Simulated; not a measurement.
# CO on V(110): change of the work function, part 3 of 6

Aim: the work function of V(110) at several coverages of CO (hollow site), and the dipole that each adsorbate carries.

Plane-wave DFT, PBE, built-in PAW (the session's first sound run).

So far, work function, upper face (eV): step 2 (the clean slab) 4.70.

## (3) Adsorbate added, k-mesh 4×4×1, coverage 0.111 ML (continued)

Relaxation path (22 of 23):

```
step  energy less that of the first step (eV)  largest force component (eV/Å)
   1                                   0.0000                          2.5385
   2                                  -0.2512                          0.7027
   3                                  -0.3049                          0.2532
   4                                  -0.3200                          0.3579
   5                                  -0.3543                          0.2943
   6                                  -0.2762                          0.6093
   7                                  -0.3703                          0.1202
   8                                  -0.3752                          0.0621
   9                                  -0.3805                          0.4914
  10                                  -0.3913                          0.4895
  11                                  -0.4092                          0.4391
  13                                  -0.5326                          0.6590
  14                                  -0.6681                          0.7560
  15                                  -0.8287                          0.8252
  16                                  -1.0549                          0.7121
  17                                  -1.1398                          0.3365
  18                                  -1.1310                          0.2922
  19                                  -1.1353                          0.9822
  20                                  -1.1490                          0.1756
  21                                  -1.1534                          0.1097
  22                                  -1.1546                          0.0205
  23                                  -1.1547                          0.0096
```

Relaxation steps 6, 18, 19 were tried and not accepted.

The run keeps the 2 symmetry operations that it works with, so distortions that break them were not tested.

The atoms that moved most (Å):

| atom | dx | dy | dz | length |
| --- | --- | --- | --- | --- |
| O38 | 1.308 | 0.000 | -1.473 | 1.970 |
| C37 | -0.014 | 0.000 | -0.503 | 0.504 |
| V4 | -0.086 | 0.000 | 0.136 | 0.161 |
| V20 | 0.055 | 0.000 | 0.073 | 0.091 |
| V16 | 0.003 | -0.005 | 0.047 | 0.048 |
| V8 | 0.003 | 0.005 | 0.047 | 0.048 |
| V27 | -0.003 | -0.013 | -0.024 | 0.028 |
| V11 | -0.003 | 0.013 | -0.024 | 0.028 |

The relaxed structure:

```cif
data_structure
_symmetry_space_group_name_H-M 'P 1'
_symmetry_Int_Tables_number 1
_cell_length_a 7.8462
_cell_length_b 7.8462
_cell_length_c 27.1338
_cell_angle_alpha 90.000
_cell_angle_beta 90.000
_cell_angle_gamma 70.529
_cell_volume 1574.90
loop_
_atom_site_label
_atom_site_type_symbol
_atom_site_fract_x
_atom_site_fract_y
_atom_site_fract_z
_atom_site_occupancy
V1 V 0.00000 0.00000 0.33169 1
V2 V 0.16667 0.16667 0.41039 1
V3 V 0.00014 0.00014 0.48797 1
V4 V 0.15999 0.15999 0.56532 1
V5 V 0.00000 0.33333 0.33169 1
V6 V 0.16667 0.50000 0.41039 1
V7 V 0.99916 0.33380 0.48790 1
V8 V 0.16642 0.50079 0.56205 1
V9 V 0.00000 0.66667 0.33169 1
V10 V 0.16667 0.83333 0.41039 1
V11 V 0.99826 0.66791 0.48668 1
V12 V 0.16528 0.83159 0.55979 1
V13 V 0.33333 0.00000 0.33169 1
V14 V 0.50000 0.16667 0.41039 1
V15 V 0.33380 0.99916 0.48790 1
V16 V 0.50079 0.16642 0.56205 1
V17 V 0.33333 0.33333 0.33169 1
V18 V 0.50000 0.50000 0.41039 1
V19 V 0.33324 0.33324 0.48733 1
V20 V 0.50433 0.50433 0.56297 1
V21 V 0.33333 0.66667 0.33169 1
V22 V 0.50000 0.83333 0.41039 1
V23 V 0.33452 0.66638 0.48796 1
V24 V 0.50037 0.83359 0.56008 1
V25 V 0.66667 0.00000 0.33169 1
V26 V 0.83333 0.16667 0.41039 1
V27 V 0.66791 0.99826 0.48668 1
V28 V 0.83159 0.16528 0.55979 1
V29 V 0.66667 0.33333 0.33169 1
V30 V 0.83333 0.50000 0.41039 1
V31 V 0.66638 0.33452 0.48796 1
V32 V 0.83359 0.50037 0.56008 1
V33 V 0.66667 0.66667 0.33169 1
V34 V 0.83333 0.83333 0.41039 1
V35 V 0.66610 0.66610 0.48752 1
V36 V 0.83302 0.83302 0.55982 1
C37 C 0.27892 0.27892 0.60700 1
O38 O 0.38211 0.38211 0.61402 1
```

This step gave:

- energy at zero smearing: -105648.2562 eV
- work function, upper face: 4.713 eV
- work function, lower face: 4.786 eV
- dipole along the normal: 0.02360 e·Å
- step between the vacuum levels: -0.07358 eV

Running mean over 2.135 Å of the planar mean; the ramp of the sawtooth is left out. Electron's electrostatic potential energy less the Fermi level against z:

z (Å), electron's electrostatic potential energy less the Fermi level (eV) and a bar from the least value:
```
      3.5       4.79 ##############################
      4.0       4.79 ##############################
      4.5       4.78 ##############################
      5.0       4.77 ##############################
      5.5       4.74 ##############################
      6.0       4.65 ##############################
      6.5       4.36 #############################
      7.0       3.49 ###########################
      7.5       0.95 #####################
      8.0      -3.01 #############
      8.5      -6.53 #####
      9.0      -7.87 ##
      9.5      -7.87 ##
     10.0      -7.77 ##
     10.5      -7.73 ##
     11.0      -7.75 ##
     11.5      -7.89 ##
     12.0      -8.02 ##
     12.5      -8.00 ##
     13.0      -7.88 ##
     13.5      -8.19 #
     14.0      -8.68 
     14.5      -8.73 
     15.0      -8.44 #
     15.5      -8.09 #
     16.0      -5.87 ######
     16.5      -2.03 ###############
     17.0       1.43 #######################
     17.5       3.26 ###########################
     18.0       4.27 #############################
     18.5       4.62 ##############################
     19.0       4.69 ##############################
     19.5       4.71 ##############################
     20.0       4.71 ##############################
     20.5       4.71 ##############################
     21.0       4.71 ##############################
     21.5       4.71 ##############################
     22.0       4.71 ##############################
     22.5       4.71 ##############################
     23.0       4.71 ##############################
     23.5       4.71 ##############################
     24.0       4.71 ##############################
```

The relaxation took 23 steps and lowered the energy by 1.2 eV; the largest force on the free atoms ends at 0.0096 eV/Å.

The covered face has 4.71 eV, +0.01 eV against the clean one; the bare back face has moved by -0.01 eV, a measure of how thin the slab is.

## (4) Adsorbate added, k-mesh 6×6×1, coverage 0.25 ML

System of this step: V16CO (CO/V(110)). The cell holds 18 atoms: 16 V, 1 C and 1 O. Its edges and angles: a = 5.231 Å, b = 5.231 Å, c = 27.134 Å, α = 90.0°, β = 90.0°, γ = 70.5°. Vacuum lies along c.

Another coverage, to see how the dipoles act on each other as their distance changes.

The input, input.yaml:

```yaml
crystal:
  lattice:
    - [4.2709249584, -3.02, 0.0]
    - [4.2709249584, 3.02, 0.0]
    - [0.0, 0.0, 27.1338176466]
  atoms:
    - { symbol: V, position: [0.0, 0.0, 0.3316894112] }
    - { symbol: V, position: [0.25, 0.25, 0.4103905548] }
    - { symbol: V, position: [0.0, 0.0, 0.4875844012] }
    - { symbol: V, position: [0.25, 0.25, 0.5603005753] }
    - { symbol: V, position: [0.0, 0.5, 0.3316894112] }
    - { symbol: V, position: [0.25, 0.75, 0.4103905548] }
    - { symbol: V, position: [0.0, 0.5, 0.4875844012] }
    - { symbol: V, position: [0.25, 0.75, 0.5603005753] }
    - { symbol: V, position: [0.5, 0.0, 0.3316894112] }
    - { symbol: V, position: [0.75, 0.25, 0.4103905548] }
    - { symbol: V, position: [0.5, 0.0, 0.4875844012] }
    - { symbol: V, position: [0.75, 0.25, 0.5603005753] }
    - { symbol: V, position: [0.5, 0.5, 0.3316894112] }
    - { symbol: V, position: [0.75, 0.75, 0.4103905548] }
    - { symbol: V, position: [0.5, 0.5, 0.4875844012] }
    - { symbol: V, position: [0.75, 0.75, 0.5603005753] }
    - { symbol: C, position: [0.42, 0.42, 0.6255595091] }
    - { symbol: O, position: [0.42, 0.42, 0.6683105888] }
kpoints:
  mp_grid: { grid: [6, 6, 1] }
hamiltonian:
  xc: pbe
scf:
  occupations: { method: fermi_dirac, width: 0.1 }
  convergence: { dr2_threshold: 1.0e-08 }
efield:
  axis: 3
  dipole_correction: true
  ramp_position: 0.97
  ramp_width: 0.06
relax:
  f_tol: 0.02
  max_steps: 60
  constraints: [{ sites: [0, 1, 4, 5, 8, 9, 12, 13] }]
output:
  bader: true
  dos: { projected: true, e_range: [-8, 4] }
  write_potential: true
  write_density: true
  volumetric_format: npy
  elf: true
```

The run is started by

```sh
> dft run input.yaml --threads 8 --pin off --max-ram 12288MiB --backend cpu --events-out ev --progress --plain --runs-dir out
```

Numbers of over 12 decimals in the logs are rounded to 6 here.

What it wrote:

```text
[...]
Crystal: 18 atoms, lattice volume = 699.954 Å³
Basis set: ecut = 420 eV, 13667 PW (Γ), exchange–correlation on 72×72×384 points (8 copies of the dense FFT grid, shifted against one another)
Bands: 131, of which v1, the nominal top of the filled ones, is band 109 counted from 1 (108 counted from 0)
Symmetry: 2 space group operations
[...]
k-points: 13 of 36 (time reversal used)
[...]
SCF iter   1: F=—  HF=-47409.375046 eV  |F-HF|=—  |Δ(HF+E_count)|=         —  Δρ=1.13e-2  dr2=8.90e0  ethr=1.77e-3  p=-0.115 e·Å  D=-2.97e-2 V/Å  ΔV_dip=0.81 eV  dr2_dipole=2.13e0  V_vac-E_F(+/−)=5.67/4.87 eV  ⟨swp⟩=9.2  Hψ=7823  notcnv=0
[...]
SCF iter  11: F=-47409.218983 eV  HF=-47409.218983 eV  |F-HF|=3.78e-8  |Δ(HF+E_count)|=   3.24e-8  Δρ=4.64e-7  dr2=2.36e-9  ethr=4.59e-12  p=-0.069 e·Å  D=-1.80e-2 V/Å  ΔV_dip=0.49 eV  dr2_dipole=7.60e-11  V_vac-E_F(+/−)=5.27/4.78 eV  ⟨swp⟩=11.4  Hψ=11320  notcnv=0
SCF 1 converged in 11 iterations: F = -47409.218983 eV  dr2 = 2.36e-9
[...]
relax step   1: F+E_penalty+E_count = -47409.21898286 eV  Δ(F+E_penalty+E_count) = +0.000e0 eV  max|allowed force component| = 2.494e0 eV/Å  Δτ_max = 0.0000 Å  (11 SCF iters, accepted)
[...]
SCF iter  10: F=-47409.452540 eV  HF=-47409.452540 eV  |F-HF|=6.35e-8  |Δ(HF+E_count)|=   1.56e-7  Δρ=8.29e-7  dr2=9.17e-9  ethr=4.59e-12  p=-0.103 e·Å  D=-2.67e-2 V/Å  ΔV_dip=0.73 eV  dr2_dipole=2.58e-10  V_vac-E_F(+/−)=5.51/4.78 eV  ⟨swp⟩=10.7  Hψ=11710  notcnv=0
SCF 2 converged in 10 iterations: F = -47409.452540 eV  dr2 = 9.17e-9
relax step   2: F+E_penalty+E_count = -47409.45254018 eV  Δ(F+E_penalty+E_count) = -2.336e-1 eV  max|allowed force component| = 5.837e-1 eV/Å  Δτ_max = 0.1947 Å  (10 SCF iters, accepted)
[...]
SCF iter  10: F=-47409.517882 eV  HF=-47409.517882 eV  |F-HF|=2.77e-8  |Δ(HF+E_count)|=   7.82e-8  Δρ=6.85e-7  dr2=5.27e-9  ethr=4.59e-12  p=-0.117 e·Å  D=-3.04e-2 V/Å  ΔV_dip=0.82 eV  dr2_dipole=1.63e-10  V_vac-E_F(+/−)=5.61/4.78 eV  ⟨swp⟩=10.8  Hψ=11766  notcnv=0
SCF 3 converged in 10 iterations: F = -47409.517882 eV  dr2 = 5.27e-9
relax step   3: F+E_penalty+E_count = -47409.51788232 eV  Δ(F+E_penalty+E_count) = -6.534e-2 eV  max|allowed force component| = 3.359e-1 eV/Å  Δτ_max = 0.1922 Å  (10 SCF iters, accepted)
[... from here on, the SCF cycles and remarks between the steps are left out ...]
relax step   4: F+E_penalty+E_count = -47409.53298707 eV  Δ(F+E_penalty+E_count) = -1.510e-2 eV  max|allowed force component| = 4.618e-1 eV/Å  Δτ_max = 0.0714 Å  (9 SCF iters, accepted)
relax step   5: F+E_penalty+E_count = -47409.56186784 eV  Δ(F+E_penalty+E_count) = -2.888e-2 eV  max|allowed force component| = 4.081e-1 eV/Å  Δτ_max = 0.1336 Å  (9 SCF iters, accepted)
relax step   6: F+E_penalty+E_count = -47409.57061934 eV  Δ(F+E_penalty+E_count) = -8.752e-3 eV  max|allowed force component| = 3.213e-1 eV/Å  Δτ_max = 0.0627 Å  (8 SCF iters, accepted)
relax step   7: F+E_penalty+E_count = -47409.58056142 eV  Δ(F+E_penalty+E_count) = -9.942e-3 eV  max|allowed force component| = 1.252e0 eV/Å  Δτ_max = 0.1975 Å  (10 SCF iters, accepted)
relax step   8: F+E_penalty+E_count = -47409.63836226 eV  Δ(F+E_penalty+E_count) = -5.780e-2 eV  max|allowed force component| = 1.139e0 eV/Å  Δτ_max = 0.1938 Å  (9 SCF iters, accepted)
relax step   9: F+E_penalty+E_count = -47409.74709369 eV  Δ(F+E_penalty+E_count) = -1.087e-1 eV  max|allowed force component| = 1.027e0 eV/Å  Δτ_max = 0.1949 Å  (9 SCF iters, accepted)
relax step  10: F+E_penalty+E_count = -47409.90023105 eV  Δ(F+E_penalty+E_count) = -1.531e-1 eV  max|allowed force component| = 9.033e-1 eV/Å  Δτ_max = 0.1948 Å  (9 SCF iters, accepted)
relax step  11: F+E_penalty+E_count = -47410.07814401 eV  Δ(F+E_penalty+E_count) = -1.779e-1 eV  max|allowed force component| = 8.625e-1 eV/Å  Δτ_max = 0.1989 Å  (9 SCF iters, accepted)
relax step  12: F+E_penalty+E_count = -47410.21858033 eV  Δ(F+E_penalty+E_count) = -1.404e-1 eV  max|allowed force component| = 7.581e-1 eV/Å  Δτ_max = 0.1979 Å  (9 SCF iters, accepted)
relax step  13: F+E_penalty+E_count = -47410.36460374 eV  Δ(F+E_penalty+E_count) = -1.460e-1 eV  max|allowed force component| = 4.990e-1 eV/Å  Δτ_max = 0.1948 Å  (10 SCF iters, accepted)
relax step  14: F+E_penalty+E_count = -47410.20155433 eV  Δ(F+E_penalty+E_count) = +1.630e-1 eV  max|allowed force component| = 1.642e0 eV/Å  Δτ_max = 0.1669 Å  (10 SCF iters, rejected (line search))
relax step  15: F+E_penalty+E_count = -47410.39401606 eV  Δ(F+E_penalty+E_count) = -2.941e-2 eV  max|allowed force component| = 1.658e-1 eV/Å  Δτ_max = 0.0548 Å  (10 SCF iters, accepted)
relax step  16: F+E_penalty+E_count = -47410.39485835 eV  Δ(F+E_penalty+E_count) = -8.423e-4 eV  max|allowed force component| = 9.647e-2 eV/Å  Δτ_max = 0.0281 Å  (8 SCF iters, accepted)
relax step  17: F+E_penalty+E_count = -47410.39681364 eV  Δ(F+E_penalty+E_count) = -1.955e-3 eV  max|allowed force component| = 2.144e-2 eV/Å  Δτ_max = 0.0130 Å  (8 SCF iters, accepted)
SCF iter   1: F=—  HF=-47410.396691 eV  |F-HF|=—  |Δ(HF+E_count)|=         —  Δρ=1.75e-4  dr2=3.66e-4  ethr=3.39e-6  p=-0.016 e·Å  D=-4.08e-3 V/Å  ΔV_dip=0.11 eV  dr2_dipole=2.73e-6  V_vac-E_F(+/−)=4.90/4.79 eV  ⟨swp⟩=2.0  Hψ=2641  notcnv=0
[...]
SCF iter   6: F=-47410.396876 eV  HF=-47410.396876 eV  |F-HF|=3.37e-8  |Δ(HF+E_count)|=   1.83e-7  Δρ=6.16e-7  dr2=4.22e-9  ethr=4.59e-12  p=-0.016 e·Å  D=-4.11e-3 V/Å  ΔV_dip=0.11 eV  dr2_dipole=5.72e-10  V_vac-E_F(+/−)=4.90/4.79 eV  ⟨swp⟩=9.4  Hψ=11127  notcnv=0
SCF 18 converged in 6 iterations: F = -47410.396876 eV  dr2 = 4.22e-9
relax step  18: F+E_penalty+E_count = -47410.39687580 eV  Δ(F+E_penalty+E_count) = -6.216e-5 eV  max|allowed force component| = 4.560e-3 eV/Å  Δτ_max = 0.0020 Å  (6 SCF iters, accepted)
[...]
SCF converged after 6 iterations
Free energy (F): -47410.396876 eV
[...]
Internal energy: -47409.548336 eV  (E = F + TS)
E sigma→0 (E₀):  -47409.972606 eV
Entropy (-TS):   -0.848539 eV (-47.141 meV/atom)
Fermi energy:    2.167836 eV
Dipole field:    D = -0.004091 V/Å  (p = -0.015825 e·Å, saw-weighted, corrected)
Work function:   Φ+ = 4.8974 eV   Φ− = 4.7864 eV
[...]
--- Forces (eV/Å), atoms counted from 1 ---
  atom   1  V      0.01650037     0.00000000     0.47819808
  atom   2  V     -0.01351978    -0.00000000    -0.42375118
  atom   3  V      0.00123132     0.00000000     0.00233930
  atom   4  V     -0.00321494     0.00000000    -0.00039005
  atom   5  V     -0.00986552     0.02481872     0.50010635
  atom   6  V     -0.00315863     0.01790633    -0.54541410
  atom   7  V      0.00083217     0.00063587    -0.00076727
  atom   8  V     -0.00099725     0.00014452    -0.00000370
  atom   9  V     -0.00986552    -0.02481872     0.50010635
  atom  10  V     -0.00315863    -0.01790633    -0.54541410
  atom  11  V      0.00083217    -0.00063587    -0.00076727
  atom  12  V     -0.00099725    -0.00014452    -0.00000370
  atom  13  V     -0.01227654    -0.00000000     0.54843419
  atom  14  V      0.03570933     0.00000000    -0.51038377
  atom  15  V     -0.00004009    -0.00000000    -0.00027002
  atom  16  V      0.00079118    -0.00000000    -0.00132367
  atom  17  C      0.00456019    -0.00000000    -0.00006519
  atom  18  O     -0.00336459     0.00000000    -0.00067508
  max |Σ_I F_I| component: 4.48e-5 eV/Å
--- Band table (eV; the first three rows and the last of 13) ---
  k-point 0: bands = [... 105 lower, 2.2685, 2.3509, 2.3671, 2.4834, 2.6253, 2.7516, 2.8125, 3.1665, ... 18 higher]
  k-point 1: bands = [... 105 lower, 2.1448, 2.1609, 2.3006, 2.4287, 2.4751, 2.5950, 2.6872, 2.8925, ... 18 higher]
  k-point 2: bands = [... 105 lower, 1.9040, 1.9571, 2.0099, 2.0692, 2.1427, 2.1759, 2.2126, 2.3048, ... 18 higher]
  k-point 12: bands = [... 105 lower, 1.9514, 2.2272, 2.2543, 2.3502, 2.3556, 2.3791, 2.3850, 2.4162, ... 18 higher]
--- Relaxed structure (18 steps of the walk, 17 accepted, 0 SCFs on fresh bases) ---
  F+E_penalty+E_count = -47410.39687580 eV   max|allowed force component| = 4.560e-3 eV/Å
  atoms:
    - { symbol: V, position: [0.0, 0.0, 0.331689] }
    - { symbol: V, position: [0.250000, 0.250000, 0.410391] }
    - { symbol: V, position: [-0.000597102, -0.000597102, 0.486640] }
    - { symbol: V, position: [0.247127, 0.247127, 0.564308] }
    - { symbol: V, position: [-2.7755575615628914e-17, 0.5, 0.331689] }
    - { symbol: V, position: [0.250000, 0.75, 0.410391] }
    - { symbol: V, position: [-0.00145401, 0.500523, 0.487571] }
    - { symbol: V, position: [0.245196, 0.751536, 0.562144] }
    - { symbol: V, position: [0.5, -2.7755575615628914e-17, 0.331689] }
    - { symbol: V, position: [0.75, 0.250000, 0.410391] }
    - { symbol: V, position: [0.500523, -0.00145401, 0.487571] }
    - { symbol: V, position: [0.751536, 0.245196, 0.562144] }
    - { symbol: V, position: [0.500000, 0.500000, 0.331689] }
    - { symbol: V, position: [0.75, 0.75, 0.410391] }
    - { symbol: V, position: [0.499884, 0.499884, 0.486850] }
    - { symbol: V, position: [0.749197, 0.749197, 0.561812] }
    - { symbol: C, position: [0.420190, 0.420190, 0.607678] }
    - { symbol: O, position: [0.574420, 0.574420, 0.614284] }
--- Bader charges: 18 sites ---
  site symbol  charge [e]  shift [e]
     0      V     -0.0938     0.0000
     1      V      0.0830     0.0002
     2      V      0.0566     0.0005
     3      V      0.3854     0.0010
     4      V     -0.0945     0.0000
     5      V      0.0726     0.0000
     6      V      0.1065     0.0003
     7      V      0.2539     0.0008
     8      V     -0.0944     0.0000
     9      V      0.0726     0.0000
    10      V      0.1065     0.0003
    11      V      0.2538     0.0008
    12      V     -0.0885     0.0001
    13      V      0.0765     0.0000
    14      V      0.1089     0.0000
    15      V      0.2296     0.0004
    16      C     -0.2612     0.0043
    17      O     -1.1735     0.0054
  estimated error of the sums over rays = 6.9e-4 e
```

The job ended after 7.5 min (8 threads of Intel Xeon Platinum 8259CL at 2.50GHz (Skylake/Cascade Lake), shared host; peak memory 4.1 GiB).

The steps of the relaxation:

| step | energy less that of the first step (eV) | largest force component (eV/Å) |
| --- | --- | --- |
| 1 | 0.0000 | 2.4944 |
| 2 | -0.2336 | 0.5837 |
| 3 | -0.2989 | 0.3359 |
| 4 | -0.3140 | 0.4618 |
| 5 | -0.3429 | 0.4081 |
| 6 | -0.3516 | 0.3213 |
| 7 | -0.3616 | 1.2522 |
| 8 | -0.4194 | 1.1393 |
| 9 | -0.5281 | 1.0265 |
| 10 | -0.6812 | 0.9033 |
| 11 | -0.8592 | 0.8625 |
| 12 | -0.9996 | 0.7581 |
| 13 | -1.1456 | 0.4990 |
| 14 | -0.9826 | 1.6423 |
| 15 | -1.1750 | 0.1658 |
| 16 | -1.1759 | 0.0965 |
| 17 | -1.1778 | 0.0214 |
| 18 | -1.1779 | 0.0046 |

Relaxation step 14 was tried and not accepted.

The run keeps the 2 symmetry operations that it works with, so distortions that break them were not tested.

The atoms that moved most (Å):

```
atom      dx      dy      dz  length
 O18   1.319   0.000  -1.466   1.972
 C17   0.002   0.000  -0.485   0.485
  V4  -0.025   0.000   0.109   0.111
  V8  -0.014   0.019   0.050   0.055
 V12  -0.014  -0.019   0.050   0.055
 V16  -0.007   0.000   0.041   0.042
  V3  -0.005   0.000  -0.026   0.026
 V15  -0.001   0.000  -0.020   0.020
```

The relaxed structure:

```xyz
18
Lattice="4.2709 -3.0200 0.0000 4.2709 3.0200 0.0000 0.0000 0.0000 27.1338" Properties=species:S:1:pos:R:3
V     0.0000    0.0000    9.0000
V     2.1355    0.0000   11.1355
V    -0.0051    0.0000   13.2044
V     2.1109    0.0000   15.3118
V     2.1355    1.5100    9.0000
V     4.2709    1.5100   11.1355
V     2.1315    1.5160   13.2297
V     4.2570    1.5291   15.2531
V     2.1355   -1.5100    9.0000
V     4.2709   -1.5100   11.1355
V     2.1315   -1.5160   13.2297
V     4.2570   -1.5291   15.2531
V     4.2709    0.0000    9.0000
V     6.4064    0.0000   11.1355
V     4.2699    0.0000   13.2101
V     6.3995    0.0000   15.2441
C     3.5892    0.0000   16.4886
O     4.9066    0.0000   16.6679
```

Numbers from this step:

```
energy at zero smearing        : -47409.9726 eV
work function, upper face      : 4.897 eV
dipole along the normal        : -0.01582 e·Å
step between the vacuum levels : 0.1110 eV
```

The density of states has structure finer than the step of the table below, so its rows give means over 0.25 eV, whole bins alone (the curve runs from -8 to 1.29 eV). Peaks (eV: height): -7.190: 52.1, -1.200: 62.0, -1.140: 57.0, -0.990: 39.4, -0.690: 37.8, -0.480: 43.0, -0.330: 39.8.

Density of states against energy, zero at the Fermi level; means over each step:

| energy (eV) | density of states (states/eV a cell) |
| --- | --- |
| -7.75 | 0.0327 |
| -7.50 | 6.32 |
| -7.25 | 11.8 |
| -7.00 | 0.727 |
| -6.75 | 0 |
| -6.50 | 0 |
| -6.25 | 1.99 |
| -6.00 | 6.13 |
| -5.75 | 1.12 |
| -5.50 | 1.12 |
| -5.25 | 1.12 |
| -5.00 | 1.15 |
| -4.75 | 1.69 |
| -4.50 | 2.65 |
| -4.25 | 2.51 |
| -4.00 | 2.52 |
| -3.75 | 3.43 |
| -3.50 | 4.12 |
| -3.25 | 6.96 |
| -3.00 | 10.4 |
| -2.75 | 16.3 |
| -2.50 | 19.8 |
| -2.25 | 25.4 |
| -2.00 | 19.8 |
| -1.75 | 18.2 |
| -1.50 | 12.3 |
| -1.25 | 25.7 |
| -1.00 | 31.6 |
| -0.75 | 31.7 |
| -0.50 | 32.5 |
| -0.25 | 33.9 |
| 0.00 | 25.4 |
| 0.25 | 20.9 |
| 0.50 | 12.6 |
| 0.75 | 15.0 |
| 1.00 | 15.5 |

[end of part 3 of 6]

[Logs are printed without paths, hosts, clocks, repeated set-up lines and the standing remarks that a program may print on its own settings, such as how far it seeks lower states.]

[Hosts, paths, dates, database ids (printed as entryN), source tags and the programs' standing remarks are cut or masked in the printed files.]

[Maps of the electrostatic potential energy from the program leave out the sawtooth potential of an applied field or a dipole correction, so their vacuum need not be flat; planar profiles and work functions include it.]

[The density of states shown here was stored with 400 of the rows of the run's finer table, so its peaks can read low, often by over a quarter, or be missed, and its means over a window can be off by a tenth or more.]
